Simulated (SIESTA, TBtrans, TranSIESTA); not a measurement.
**Transport through 4 layers of CaO(001) between Li(100) leads**

Wanted: T(E) and the current-voltage curve of 4 layers of CaO(001) between Li(100) leads. The current runs along the third cell vector; the first and last atoms are layers of the leads.

Calculated with SIESTA 5.4.2, TranSIESTA 5.4.2 and TBtrans 5.4.2; PBEsol, numerical atomic orbitals (SZP), PseudoDojo norm-conserving files converted to PSML; Green functions with half-infinite leads, in the first sound run; inputs show where later runs differ.

### 1. The starting structure

The cell holds 20 atoms: 12 Li, 4 O and 4 Ca. Cell: a = 3.440 Å, b = 3.440 Å, c = 30.180 Å, α = 90.0°, β = 90.0°, γ = 90.0°. Regions: left electrode layer, 4 atoms (4 Li); scattering region, 12 atoms (4 Li, 4 O and 4 Ca); right electrode layer, 4 atoms (4 Li). The structure's axis is c.

As a file:

```xyz
20
Lattice="3.4400 0.0000 0.0000 0.0000 3.4400 0.0000 0.0000 0.0000 30.1800" Properties=species:S:1:pos:R:3 pbc="T T T"
Li    0.0000    0.0000    0.8600
Li    1.7200    1.7200    2.5800
Li    0.0000    0.0000    4.3000
Li    1.7200    1.7200    6.0200
Li    0.0000    0.0000    7.7400
Li    1.7200    1.7200    9.4600
O     1.7200    1.7200   11.4600
Ca    0.0000    0.0000   11.4600
O     0.0000    0.0000   13.8800
Ca    1.7200    1.7200   13.8800
O     1.7200    1.7200   16.3000
Ca    0.0000    0.0000   16.3000
O     0.0000    0.0000   18.7200
Ca    1.7200    1.7200   18.7200
Li    0.0000    0.0000   20.7200
Li    1.7200    1.7200   22.4400
Li    0.0000    0.0000   24.1600
Li    1.7200    1.7200   25.8800
Li    0.0000    0.0000   27.6000
Li    1.7200    1.7200   29.3200
```

### 2. The electrode

First the electrode alone: a periodic run of one principal layer, saved for the self-energies. Its Fermi level is the reference for all that follows.

ELEC.fdf

```
SystemLabel ELEC
NumberOfAtoms 4
NumberOfSpecies 3
%block ChemicalSpeciesLabel
  1 3 Li
  2 8 O
  3 20 Ca
%endblock ChemicalSpeciesLabel
LatticeConstant 1.0 Ang
%block LatticeVectors
  3.440000 0.000000 0.000000
  0.000000 3.440000 0.000000
  0.000000 0.000000 6.880000
%endblock LatticeVectors
AtomicCoordinatesFormat Ang
%block AtomicCoordinatesAndAtomicSpecies
  0.000000 0.000000 0.860000 1
  1.720000 1.720000 2.580000 1
  0.000000 0.000000 4.300000 1
  1.720000 1.720000 6.020000 1
%endblock AtomicCoordinatesAndAtomicSpecies
XC.Functional GGA
XC.Authors PBEsol
PAO.BasisSize SZP
PAO.EnergyShift 0.01 Ry
PAO.SplitNorm 0.15
Mesh.Cutoff 300 Ry
ElectronicTemperature 300 K
Spin non-polarized
MaxSCFIterations 200
SCF.MustConverge true
SCF.DM.Tolerance 0.0001
SCF.H.Tolerance 0.001 eV
SCF.Mixer.Method Pulay
SCF.Mixer.Weight 0.05
SCF.Mixer.History 10
WriteMullikenPop 1
PAO.Polarization.NonPerturbative true
%block kgrid.MonkhorstPack
  8 0 0 0.0
  0 8 0 0.0
  0 0 14 0.0
%endblock kgrid.MonkhorstPack
Diag.ParallelOverK true
TS.HS.Save true
TS.DE.Save true
```

Started as:

```
> OMP_NUM_THREADS=1 mpirun -n 4 siesta ELEC.fdf > main.lead.out
```

Log:

```text
[set-up: chosen lines alone; mixer, timer, moment and ruler lines and repeats of a warning are left out throughout]
                           *  WELCOME TO SIESTA  *
reinit: Reading from file ELEC.fdf
reinit: System Label: ELEC
Semicore shell(s) with  2 electrons included in the valence for Li
Semicore shell(s) with  8 electrons included in the valence for Ca
%block PAO.Basis                 # Define Basis set
# WARNING: This information might be incomplete!
Li                    3                    # Species label, number of l-shells
 n=1   0   1                         # n, l, Nzeta
   2.452
   1.000
 n=2   0   1                         # n, l, Nzeta
   8.986
   1.000
 n=2   1   1                         # n, l, Nzeta
   8.986
   1.000
O                     3                    # Species label, number of l-shells
 n=2   0   1                         # n, l, Nzeta
   3.540
   1.000
 n=2   1   1                         # n, l, Nzeta
   4.291
   1.000
 n=3   2   1                         # n, l, Nzeta
   4.291
   1.000
Ca                    4                    # Species label, number of l-shells
 n=3   0   1                         # n, l, Nzeta
   3.189
   1.000
 n=4   0   1                         # n, l, Nzeta
   8.378
   1.000
 n=3   1   1                         # n, l, Nzeta
   3.633
   1.000
 n=4   1   1                         # n, l, Nzeta
   8.378
   1.000
%endblock PAO.Basis
siesta: System type = bulk
initatomlists: Number of atoms, orbitals, and projectors:      4    20    32
redata: Spin configuration                          = none
redata: Mesh Cutoff                                 =   300.0000 Ry
redata: Max. number of SCF Iter                     =      200
Total number of electrons:    12.000000
siesta: k-grid: Number of k-points = 488
Attempting to read DM from file... Failed...
InitMesh: MESH = 36 x 36 x 72 = 93312
InitMesh: Mesh cutoff (required, used) =   300.000   302.684 Ry
[...]
iscf     Eharris(eV)        E_KS(eV)     FreeEng(eV)     dDmax    Ef(eV) dHmax(eV)
   scf:    1     -769.497257     -777.820649     -777.824732  0.925607 -6.076018  0.256978
   scf:    2     -777.820671     -777.820660     -777.824744  0.000112 -6.076875  0.243864
   scf:    3     -777.820839     -777.820751     -777.824851  0.002103 -6.092838  0.000197
   scf:    4     -777.820751     -777.820751     -777.824851  0.000019 -6.092976  0.000282
SCF Convergence by DM+H criterion
max |DM_out - DM_in|         :     0.0000187914
max |H_out - H_in|      (eV) :     0.0002819478
SCF cycle converged after 4 iterations
[...]
siesta: E_KS(eV) =             -777.8208
[...]
Max    0.000000    constrained
[...]
siesta: Final energy (eV):
siesta:  Band Struct. =    -445.920547
siesta:       Kinetic =     570.356607
siesta:       Hartree =     195.917996
siesta:         Edftu =       0.000000
siesta:       Eso     =       0.000000
siesta:    Ext. field =       0.000000
siesta:         Exch. =    -165.705707
siesta:         Corr. =     -11.190460
siesta:     Bulk bias =       0.000000
siesta:   Exch.-corr. =    -176.896167
siesta:  Ion-electron =   -1178.952716
siesta:       Ion-ion =    -188.246471
siesta:       Ekinion =       0.000000
siesta: D3 dispersion =       0.000000
siesta:         Total =    -777.820751
siesta:         Fermi =      -6.092976
[...]
WARNING: BASIS_ENTHALPY and BASIS_HARRIS_ENTHALPY files are deprecated. They will be removed in future releases.
[...]
Mulliken Atomic Populations:
Atom #   charge [q] valence [e]  Species
     1     0.000000    3.000000  Li
     2     0.000000    3.000000  Li
     3    -0.000000    3.000000  Li
     4    -0.000000    3.000000  Li
--------------------
 Total    -0.000000
[...]
Job completed
Job completed
```

Elapsed: 3.3 s, on 4 MPI ranks of Arm Neoverse V1, shared host; peak memory 0.69 GiB.

This step gave:

- free energy: -777.8249 eV
- Fermi energy: -6.093 eV
- orbitals: 20
- largest coupling past the next principal layer: 0.002235 eV

SIESTA lists orbital radii in bohr. The longest on the lead's atoms, 8.99 bohr, is 4.76 Å, so two such orbitals overlap up to 9.51 Å; the nearest atoms of layers two apart are 8.94 Å apart. The projectors of the pseudopotentials let the Hamiltonian reach a little farther than the overlap.

The open system couples each principal layer to its neighbours alone. The stored Hamiltonian's elements past the next layer are 0.0022 eV at most, small enough to leave out.

[end of part 1 of 5]

[Logs are printed without paths, hosts, clocks, repeated set-up lines and the standing remarks that a program may print on its own settings, such as how far it seeks lower states.]

[Hosts, paths, dates, database ids (printed as entryN), source tags and the programs' standing remarks are cut or masked in the printed files.]

[The hand estimate by Mott's formula is printed only where it lies within 25 % of the full integral.]
